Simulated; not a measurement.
# Ti2NCl2 MXene bilayer (AB) in a perpendicular field

What dipole does a perpendicular field induce in the Ti2NCl2 MXene bilayer (AB)? A positive field points along +c.

Main program and level: unnamed code; plane-wave DFT, PBE-D3(BJ), built-in PAW.

## 1. The structure

The cell holds 10 atoms: 4 Cl, 4 Ti and 2 N. Cell: a = 3.029 Å, b = 3.029 Å, c = 60.601 Å, α = 90.0°, β = 90.0°, γ = 120.0°. Regions: layer 1: Ti2NCl2 MXene, 5 atoms (2 Cl, 2 Ti and 1 N); layer 2: Ti2NCl2 MXene, 5 atoms (2 Cl, 2 Ti and 1 N). Vacuum lies along c.

## 2. Relaxation

The starting cell is a guess, so the in-plane lattice and the atoms are relaxed first, with the slab cut off from its images along the normal.

input.yaml reads:

```yaml
crystal:
  lattice:
    - [3.02874, 0.0, 0.0]
    - [-1.51437, 2.6229657815, 0.0]
    - [0.0, 0.0, 60.6013324684]
  atoms:
    - { symbol: Cl, position: [0.3333333333, 0.6666666667, 0.37787948] }
    - { symbol: Ti, position: [0.6666666667, 0.3333333333, 0.406431212], spin: 1.0 }
    - { symbol: "N", position: [0.0, 0.0, 0.4261512423] }
    - { symbol: Ti, position: [0.3333333333, 0.6666666667, 0.4458712726], spin: 1.0 }
    - { symbol: Cl, position: [0.6666666667, 0.3333333333, 0.4744230046] }
    - { symbol: Cl, position: [0.6666666667, 0.3333333333, 0.5255769954] }
    - { symbol: Ti, position: [0.0, 0.0, 0.5541287274], spin: -1.0 }
    - { symbol: "N", position: [0.3333333333, 0.6666666667, 0.5738487577] }
    - { symbol: Ti, position: [0.6666666667, 0.3333333333, 0.593568788], spin: -1.0 }
    - { symbol: Cl, position: [0.0, 0.0, 0.62212052] }
  periodic: [true, true, false]
magnetization:
  spin_polarized: true
kpoints:
  mp_grid: { grid: [12, 12, 1] }
hamiltonian:
  xc: pbe
  dispersion: d3bj
scf:
  occupations: { method: fermi_dirac, width: 0.05 }
  convergence: { dr2_threshold: 1.0e-09 }
relax:
  f_tol: 0.004
  max_steps: 90
  cell: {}
output:
  write_potential: true
  write_density: true
  volumetric_format: npy
```

Run with:

```sh
> dft run input.yaml --threads 4 --pin off --max-ram 12288MiB --backend cpu --events-out ev --progress --plain --runs-dir out
```

Numbers of over 12 decimals in the logs are rounded to 6 here.

What it wrote:

```text
Warning: relax.cell: scf.convergence.dr2_threshold = 1e-9 eV is looser than the 1.6257358084e-10 eV advised for a relaxation that steers and ends on the stress (1e-10 eV for each atom of the cell: 10, times the square of relax.cell.stress_2d_tol = 0.05 N/m over 24.8 Å (the atoms' height at the walk's start and 5 Å past either face), 2.016e-2 GPa, over a crystal's default 0.05). What an SCF threshold leaves in a stress goes as its square root, and in the free energy as the threshold itself, and one threshold admits the most on a small cell: [figures from the program's tests cut] Set scf.convergence.dr2_threshold to 1.6257358084e-10 eV or tighter. [rest of the remark cut]
Engine: dft, x86_64-unknown-linux-gnu
Pseudopotentials: kind: paw
Pseudopotential: Cl, paw, valence charge 7, recommended cutoff 420 eV (normal), Cl.paw
Pseudopotential: Ti, paw, valence charge 12, recommended cutoff 420 eV (normal), Ti.paw
Pseudopotential: N, paw, valence charge 5, recommended cutoff 420 eV (normal), N.paw
Functional definition: PBE
  parameter kappa = 0.804
  parameter beta = 0.066725
  exchange = pbe_x(kappa = kappa, mu = beta*pi^2/3)
  correlation = pbe_c(beta = beta)
Crystal: 10 atoms, lattice volume = 481.434 Å³
Basis set: ecut = 420 eV, 9287 PW (Γ), exchange–correlation on 48×48×864 points (8 copies of the dense FFT grid, shifted against one another)
Bands: 55, of which v1, the nominal top of the filled ones, is band 43 counted from 1 (42 counted from 0)
Symmetry: 6 space group operations
Space group: P3m1 (ITA 156), of the structure as read, at distance tolerance 7.8e-5 Å
Magnetic group: BNS 164.87 (UNI 1317), of the structure as read, at distance tolerance 7.8e-5 Å
k-points: 19 of 144 (time reversal used)
Non-local potential: Cl, projectors of the file, l = 0: 2, l = 1: 2, l = 2: 2
Non-local potential: Ti, projectors of the file, l = 0: 3, l = 1: 2, l = 2: 3, l = 3: 1
Non-local potential: N, projectors of the file, l = 0: 2, l = 1: 2, l = 2: 1
PAW form: soft (Blöchl's): semilocal exchange-correlation on the pseudo side does not see the compensation charge
PAW one-centre angular grid: Cl, 110 points (default); XC on 64 Gauss nodes
PAW one-centre angular grid: Ti, 590 points (default); XC on 64 Gauss nodes
PAW one-centre angular grid: N, 110 points (default); XC on 64 Gauss nodes
Initial density: superposition of atomic densities (neutral atoms: chi_scale 0, normalization atom)
Starting moments: Σ|m| = 4 μB on 4 of 10 sites
Starting magnetic order: antiferromagnet; an inversion exchanges its spin sublattices: spin-degenerate at every k-point
Initial wavefunctions: pseudopotential atomic-orbital guess
Functional: x = pbe(κ = 0.804, μ = 0.219515), c = pbe(β = 0.066725)
SCF iter   1: F=—  HF=-15110.499955 eV  |F-HF|=—  |Δ(HF+E_count)|=         —  Δρ=3.16e-2 (↑3.16e-2 ↓3.16e-2)  dr2=3.50e1  dr2_m=5.70e-1  M=-0.000 μB ∫|m|=2.152 μB  β_m=0.30  ethr=3.10e-3  ⟨swp⟩=10.8  Hψ=12784  notcnv=0
Mixer restart at iter 1: flushing history
preconditioner: auto → LDOS  [metal: Δε(μ)=0.019 eV  Ē_g=9.923 eV  σ=0.050 eV  W_gap=0.10  n_scr=38 (ndim 8)  ℏωp=12.4 eV  f_vac=0.698  D(μ)=3.99/eV (n_scr^D=22)]
spin=Collinear: LDOS preconditioning applied to the charge; magnetization (m = ρ↑ − ρ↓) channel mixes plain (no charge-response kernel on spin).
SCF iter   2: F=—  HF=-15106.131261 eV  |F-HF|=—  |Δ(HF+E_count)|=    4.37e0  Δρ=2.19e-2 (↑2.18e-2 ↓2.19e-2)  dr2=1.46e1  dr2_m=3.63e-1  M=-0.000 μB ∫|m|=1.883 μB  β_m=0.55  ethr=3.10e-3  ⟨swp⟩=3.4  Hψ=4474  notcnv=0  defer=84
SCF iter   3: F=—  HF=-15103.156011 eV  |F-HF|=—  |Δ(HF+E_count)|=    2.98e0  Δρ=5.67e-3 (↑5.66e-3 ↓5.67e-3)  dr2=1.28e-1  dr2_m=9.85e-2  M=-0.000 μB ∫|m|=1.062 μB  β_m=0.55  ethr=3.10e-3  ⟨swp⟩=4.4  Hψ=5005  notcnv=0  defer=62
SCF iter   4: F=—  HF=-15103.402929 eV  |F-HF|=—  |Δ(HF+E_count)|=         —  Δρ=5.47e-3 (↑5.47e-3 ↓5.47e-3)  dr2=1.45e-2  dr2_m=1.27e-1  M=0.000 μB ∫|m|=0.375 μB  β_m=0.55  ethr=1.49e-4  ⟨swp⟩=5.2  Hψ=6007  notcnv=0  defer=32
SCF iter   5: F=—  HF=-15103.398626 eV  |F-HF|=—  |Δ(HF+E_count)|=   4.30e-3  Δρ=2.77e-3 (↑2.77e-3 ↓2.77e-3)  dr2=9.11e-3  dr2_m=3.17e-2  M=0.000 μB ∫|m|=0.224 μB  β_m=0.76  ethr=1.69e-5  ⟨swp⟩=3.2  Hψ=4688  notcnv=0  defer=32
SCF iter   6: F=—  HF=-15103.401885 eV  |F-HF|=—  |Δ(HF+E_count)|=   3.26e-3  Δρ=5.50e-4 (↑5.50e-4 ↓5.31e-4)  dr2=5.27e-3  dr2_m=3.81e-4  M=0.000 μB ∫|m|=0.040 μB  β_m=0.71  ethr=1.06e-5  ⟨swp⟩=4.5  Hψ=5277  notcnv=0  defer=33
SCF iter   7: F=—  HF=-15103.400897 eV  |F-HF|=—  |Δ(HF+E_count)|=   9.88e-4  Δρ=1.97e-4 (↑1.52e-4 ↓1.97e-4)  dr2=1.23e-4  dr2_m=1.20e-4  M=-0.000 μB ∫|m|=0.022 μB  β_m=0.78  ethr=6.13e-6  ⟨swp⟩=3.2  Hψ=4064  notcnv=0  defer=33
SCF iter   8: F=—  HF=-15103.401003 eV  |F-HF|=—  |Δ(HF+E_count)|=   1.06e-4  Δρ=8.75e-5 (↑8.75e-5 ↓2.76e-5)  dr2=8.65e-5  dr2_m=6.79e-6  M=-0.000 μB ∫|m|=0.005 μB  β_m=0.71  ethr=1.43e-7  ⟨swp⟩=3.6  Hψ=4911  notcnv=0  defer=34
SCF iter   9: F=—  HF=-15103.400992 eV  |F-HF|=—  |Δ(HF+E_count)|=   1.13e-5  Δρ=3.89e-5 (↑1.23e-5 ↓3.89e-5)  dr2=5.43e-5  dr2_m=1.34e-6  M=-0.000 μB ∫|m|=0.002 μB  β_m=0.66  ethr=1.01e-7  ⟨swp⟩=2.7  Hψ=3400  notcnv=0  defer=33
SCF iter  10: F=—  HF=-15103.400994 eV  |F-HF|=—  |Δ(HF+E_count)|=   1.62e-6  Δρ=2.29e-5 (↑1.22e-5 ↓2.29e-5)  dr2=2.00e-5  dr2_m=2.68e-7  M=-0.000 μB ∫|m|=0.001 μB  β_m=0.53  ethr=6.31e-8  ⟨swp⟩=1.5  Hψ=2585  notcnv=0  defer=33
SCF iter  11: F=—  HF=-15103.400993 eV  |F-HF|=—  |Δ(HF+E_count)|=   9.98e-7  Δρ=5.90e-6 (↑4.21e-6 ↓5.90e-6)  dr2=1.98e-7  dr2_m=8.11e-8  M=-0.000 μB ∫|m|=0.000 μB  β_m=0.62  ethr=2.32e-8  ⟨swp⟩=2.3  Hψ=2813  notcnv=0  defer=33
SCF iter  12: F=—  HF=-15103.400993 eV  |F-HF|=—  |Δ(HF+E_count)|=   6.08e-8  Δρ=1.76e-6 (↑1.44e-6 ↓1.76e-6)  dr2=4.14e-8  dr2_m=2.63e-9  M=0.000 μB ∫|m|=0.000 μB  β_m=0.69  ethr=2.30e-10  ⟨swp⟩=3.5  Hψ=4955  notcnv=0  defer=34
SCF iter  13: F=—  HF=-15103.400993 eV  |F-HF|=—  |Δ(HF+E_count)|=   2.14e-7  Δρ=6.72e-7 (↑5.43e-7 ↓6.72e-7)  dr2=4.72e-9  dr2_m=6.29e-10  M=0.000 μB ∫|m|=0.000 μB  β_m=0.71  ethr=4.81e-11  ⟨swp⟩=3.3  Hψ=4392  notcnv=0  defer=33
SCF iter  14: F=—  HF=-15103.400993 eV  |F-HF|=—  |Δ(HF+E_count)|=   4.22e-8  Δρ=2.92e-7 (↑2.32e-7 ↓2.92e-7)  dr2=1.27e-9  dr2_m=1.51e-10  M=0.000 μB ∫|m|=0.000 μB  β_m=0.71  ethr=5.49e-12  ⟨swp⟩=3.1  Hψ=4300  notcnv=0  defer=33
SCF iter  15: F=-15103.400993 eV  HF=-15103.400993 eV  |F-HF|=2.04e-9  |Δ(HF+E_count)|=   9.77e-9  Δρ=6.56e-8 (↑6.56e-8 ↓6.19e-8)  dr2=2.69e-10  dr2_m=1.03e-11  M=0.000 μB ∫|m|=0.000 μB  ethr=1.16e-12  ⟨swp⟩=10.6  Hψ=14056  notcnv=0
[...]
relax step   7: F+E_penalty+E_count = -15104.51312984 eV  Δ(F+E_penalty+E_count) = -7.999e-5 eV  max|allowed force component| = 2.986e-3 eV/Å  Δτ_max = 0.0030 Å  P = +0.039 N/m  Ω = 537.024 Å³  energy of the carried Pulay correction = -2.795e-4 eV  fix = [c, alpha, beta]  reactions: c +0.000 N/m  (8 SCF iters, accepted)
iter 1 solved again at ethr=1.05e-7 eV; its pass at ethr=3.10e-3 eV (dr2=9.07e-5 eV) is discarded
SCF iter   1: F=—  HF=-15104.512510 eV  |F-HF|=—  |Δ(HF+E_count)|=         —  Δρ=1.46e-5 (↑1.46e-5 ↓1.46e-5)  dr2=1.15e-7  dr2_m=2.25e-11  M=-0.000 μB ∫|m|=0.000 μB  β_m=0.65  ethr=1.05e-7  ⟨swp⟩=7.4  Hψ=22167  notcnv=0
preconditioner: auto → LDOS  [metal: Δε(μ)=0.028 eV  Ē_g=8.953 eV  σ=0.050 eV  W_gap=0.14  n_scr=34 (ndim 8)  ℏωp=11.8 eV  f_vac=0.712  D(μ)=4.42/eV (n_scr^D=22)]
spin=Collinear: LDOS preconditioning applied to the charge; magnetization (m = ρ↑ − ρ↓) channel mixes plain (no charge-response kernel on spin).
SCF iter   2: F=—  HF=-15104.513183 eV  |F-HF|=—  |Δ(HF+E_count)|=   6.73e-4  Δρ=5.16e-6 (↑5.16e-6 ↓5.16e-6)  dr2=3.22e-8  dr2_m=7.80e-12  M=-0.000 μB ∫|m|=0.000 μB  β_m=0.56  ethr=1.33e-10  ⟨swp⟩=5.5  Hψ=6843  notcnv=0
SCF iter   3: F=—  HF=-15104.513344 eV  |F-HF|=—  |Δ(HF+E_count)|=   1.60e-4  Δρ=2.40e-6 (↑2.40e-6 ↓2.40e-6)  dr2=3.62e-9  dr2_m=3.70e-12  M=-0.000 μB ∫|m|=0.000 μB  β_m=0.63  ethr=3.74e-11  ⟨swp⟩=3.1  Hψ=3806  notcnv=0
SCF iter   4: F=—  HF=-15104.513420 eV  |F-HF|=—  |Δ(HF+E_count)|=   7.63e-5  Δρ=9.86e-8 (↑9.86e-8 ↓9.78e-8)  dr2=2.04e-10  dr2_m=1.04e-12  M=0.000 μB ∫|m|=0.000 μB  β_m=0.61  ethr=4.21e-12  ⟨swp⟩=4.3  Hψ=5027  notcnv=0
SCF iter   5: F=-15104.513420 eV  HF=-15104.513420 eV  |F-HF|=5.81e-8  |Δ(HF+E_count)|=   3.96e-7  Δρ=3.77e-8 (↑3.46e-8 ↓3.77e-8)  dr2=2.06e-10  dr2_m=3.22e-13  M=-0.000 μB ∫|m|=0.000 μB  ethr=1.00e-12  ⟨swp⟩=14.8  Hψ=16792  notcnv=0
the starting moments were not kept: the SCF closed with an absolute magnetisation of 2.1e-6 μB, where they sum to 4 μB in size (4 sites). That is at most 0.1 of that sum. Measured as dr2_m measures the in/out step, that magnetisation stands 4.2e-13 eV from none, at or under the dr2_threshold of 1.0e-9 eV: it is no larger than a step whose dr2_m would equal this threshold.
SCF 8 converged in 5 iterations: F = -15104.513420 eV  dr2 = 2.06e-10
relax step   8: F+E_penalty+E_count = -15104.51342024 eV  Δ(F+E_penalty+E_count) = -2.904e-4 eV  max|allowed force component| = 2.976e-3 eV/Å  Δτ_max = 0.0000 Å  P = +0.039 N/m  Ω = 537.024 Å³  fix = [c, alpha, beta]  reactions: c +0.000 N/m  stress off target by 3.91e-2 N/m on what of the cell is left free  SCF on the basis re-selected at this cell (its energy is not comparable with the rows above)  (5 SCF iters)
basis re-selected at this cell: Δ(F+E_penalty+E_count) = -2.904e-4 eV, ΔP = -0.000 N/m vs the last step (what re-selecting the basis moved, of the pressure what is left beyond the Pulay correction that the steps carried, after the strain that the cell walked since its last selection, with what the two solves' SCF thresholds leave and, on support functions, any second-order correction that the steps lacked; it is no m [...]
WARN: The input density's exchange-correlation potential varies sharply where the density is thin. Do not read a vacuum level from v_tot or v_xc, or from such a field of the output density. On a cell that repeats whose density bears no net charge and no dipole along the vacuum's axis use v_es (v_loc + v_h of the components); under efield.dipole_correction with no amplitude use v_es + v_field, which holds any external [...]
SCF converged after 5 iterations
Magnetization: -0.0000 μB (43.0000 up, 43.0000 down)
Absolute magnetization: 0.0000 μB (∫|ρ↑−ρ↓|, with the PAW one-centre terms)
Spin contamination: 0.0000 ħ² per cell (⟨S²⟩ above its minimum at these occupations)
Per-site moments (μB) at R_I (Å): [(-1.502461195410968e-8, 1.029744), (-2.8886512615635383e-7, 0.869500), (1.3803346587569048e-7, 0.869500), (-2.805535602067714e-7, 0.869655), (-1.2887409599976122e-8, 1.028288), (1.1708087064391115e-8, 1.028288), (2.66092557557371e-7, 0.869655), (-1.4825473007150859e-7, 0.869500), (2.778568131742024e-7, 0.869500), (1.2714997092223838e-8, 1.029744)]
Free energy (F): -15104.513420 eV
Harris-Foulkes:  -15104.513420 eV  (|F-HF|=5.81e-8)
Internal energy: -15104.479558 eV  (E = F + TS)
E sigma→0 (E₀):  -15104.496489 eV
Entropy (-TS):   -0.033862 eV (-3.386 meV/atom)
Fermi energy:    -4.261966 eV
--- Per-component energies (eV) ---
  E_band       = -2039.683715
  E_kinetic    = 2011.503524
  E_local      = -738809.007950  (includes V_loc(G=0)·N_el)
  E_nonlocal   = 235.386418
  E_hartree    = 368185.423921
  E_xc         = -946.628993
  E_vxc        = -1139.979574  (∫ρ·V_xc dr)
  E_paw        = -7081.788890  (= ΣΔE_a)
  E_vpaw       = -708.438941  (= ΣTr[D̂ρ^β])
  E_aug_tail   = 0.000943  (compensation charges beyond the density's cutoff)
  E_ewald      = 361304.019671
  E_disp       = -3.388203  (pairwise vdW)
  E_smearing   = -0.033862  (= −TS)
  E_closure    = 0.000000  (closes the sum)
  Σ components = -15104.513420   (vs F -15104.513420, Δ=0.00e0)
--- Forces (eV/Å), atoms counted from 1 ---
  atom   1  Cl     0.00000000    -0.00000000    -0.00042626
  atom   2  Ti    -0.00000000     0.00000000    -0.00254621
  atom   3  N      0.00000000    -0.00000000    -0.00061243
  atom   4  Ti     0.00000000    -0.00000000     0.00141782
  atom   5  Cl    -0.00000000    -0.00000000     0.00297545
  atom   6  Cl     0.00000000    -0.00000000    -0.00297562
  atom   7  Ti    -0.00000000     0.00000000    -0.00141220
  atom   8  N     -0.00000000     0.00000000     0.00061294
  atom   9  Ti     0.00000000    -0.00000000     0.00254113
  atom  10  Cl    -0.00000000     0.00000000     0.00042656
  max |Σ_I F_I| component: 1.18e-6 eV/Å
--- 2D stress c σ (N/m, compression-positive) ---
        0.039108      -0.000000      -0.000000
       -0.000000       0.039108      -0.000000
       -0.000000      -0.000000       0.000000
  P = ½ c Tr σ = 0.0391 N/m
--- Band table (eV; the first three rows and the last of 38) ---
  k-point 0 ↑: bands = [... 39 lower, -7.1966, -5.0187, -5.0187, -5.0186, -5.0186, -3.8797, -3.8461, -3.0645, ... 8 higher]
  k-point 1 ↑: bands = [... 39 lower, -7.3395, -5.1020, -5.0986, -4.8817, -4.8800, -3.8772, -3.8443, -3.2213, ... 8 higher]
  k-point 2 ↑: bands = [... 39 lower, -7.6420, -5.4145, -5.3992, -4.5551, -4.5514, -3.8729, -3.8381, -3.3180, ... 8 higher]
  k-point 18 ↓: bands = [... 39 lower, -8.8280, -4.3662, -4.3260, -4.3260, -4.2800, -4.2800, -4.2788, -2.4690, ... 8 higher]
  the weakly bound empty levels are not read free of the cell's end (no_gap_told)
--- Relaxed structure (6 steps of the walk, 6 accepted, 2 SCFs on fresh bases) ---
  F+E_penalty+E_count = -15104.51342024 eV   max|allowed force component| = 2.976e-3 eV/Å   (the final SCF, on the basis selected at the relaxed cell)
  cell:  # Å, volume = 537.0238 Å³
    - [3.198824, 6.294375118150499e-18, 0]
    - [-1.599412, 2.770263, 0]
    - [0, 0, 60.6013324684]
  atoms:
    - { symbol: Cl, position: [0.333333, 0.666667, 0.382836] }
    - { symbol: Ti, position: [0.666667, 0.333333, 0.410551] }
    - { symbol: N, position: [-1.6900475732554105e-17, -2.2204460492583932e-17, 0.427317] }
    - { symbol: Ti, position: [0.333333, 0.666667, 0.444096] }
    - { symbol: Cl, position: [0.666667, 0.333333, 0.471724] }
    - { symbol: Cl, position: [0.666667, 0.333333, 0.528276] }
    - { symbol: Ti, position: [-1.644869675359241e-17, -2.2204460492583913e-17, 0.555904] }
    - { symbol: N, position: [0.333333, 0.666667, 0.572683] }
    - { symbol: Ti, position: [0.666667, 0.333333, 0.589449] }
    - { symbol: Cl, position: [-2.143370466317441e-17, -2.22044604925839e-17, 0.617164] }
```

Run time: 3.4 min. Hardware: 4 threads of Intel Xeon Platinum 8488C (Sapphire Rapids), shared host; peak memory 1.7 GiB.

Step by step:

```csv
step,energy less that of the first step (eV),largest force component (eV/Å),volume (Å³)
1,0.0000,1.7111,481.43
2,-0.9974,0.4063,519.22
3,-1.0761,0.3260,537.69
4,-1.0865,0.0244,535.05
5,-1.0865,0.0022,535.82
6*,-1.1121,0.0022,535.82
7,-1.1121,0.0030,537.02
8*,-1.1124,0.0030,537.02
```

Relaxation steps marked * repeat the geometry before them on a plane-wave basis chosen anew for their cell, so energy and pressure can jump there.

Forces are held to the 6 operations that the run works with; a distortion that breaks them can't arise in this run.

```csv
cell as run,before,after,change
a (Å),3.029,3.199,+5.6 %
b (Å),3.029,3.199,+5.6 %
```

The atoms that moved most (Å, along periodic axes as changes of fractional coordinates times the final cell, across vacuum about the mean position):

```csv
atom,dx,dy,dz,length
Cl1,0.000,0.000,0.300,0.300
Cl10,0.000,0.000,-0.300,0.300
Ti2,0.000,0.000,0.250,0.250
Ti9,0.000,0.000,-0.250,0.250
Cl5,0.000,0.000,-0.164,0.164
Cl6,0.000,0.000,0.164,0.164
Ti4,0.000,0.000,-0.108,0.108
Ti7,0.000,0.000,0.108,0.108
```

Numbers from this step:

```yaml
energy_at_zero_smearing: -15104.4965 eV
```

The lattice constant a goes from 3.029 to 3.199 Å.

[end of part 1 of 3]

[Logs are printed without paths, hosts, clocks, repeated set-up lines and the standing remarks that a program may print on its own settings, such as how far it seeks lower states.]

[Hosts, paths, dates, database ids (printed as entryN), source tags and the programs' standing remarks are cut or masked in the printed files.]

[Maps of the electrostatic potential energy from the program leave out the sawtooth potential of an applied field or a dipole correction, so their vacuum need not be flat; planar profiles and work functions include it.]
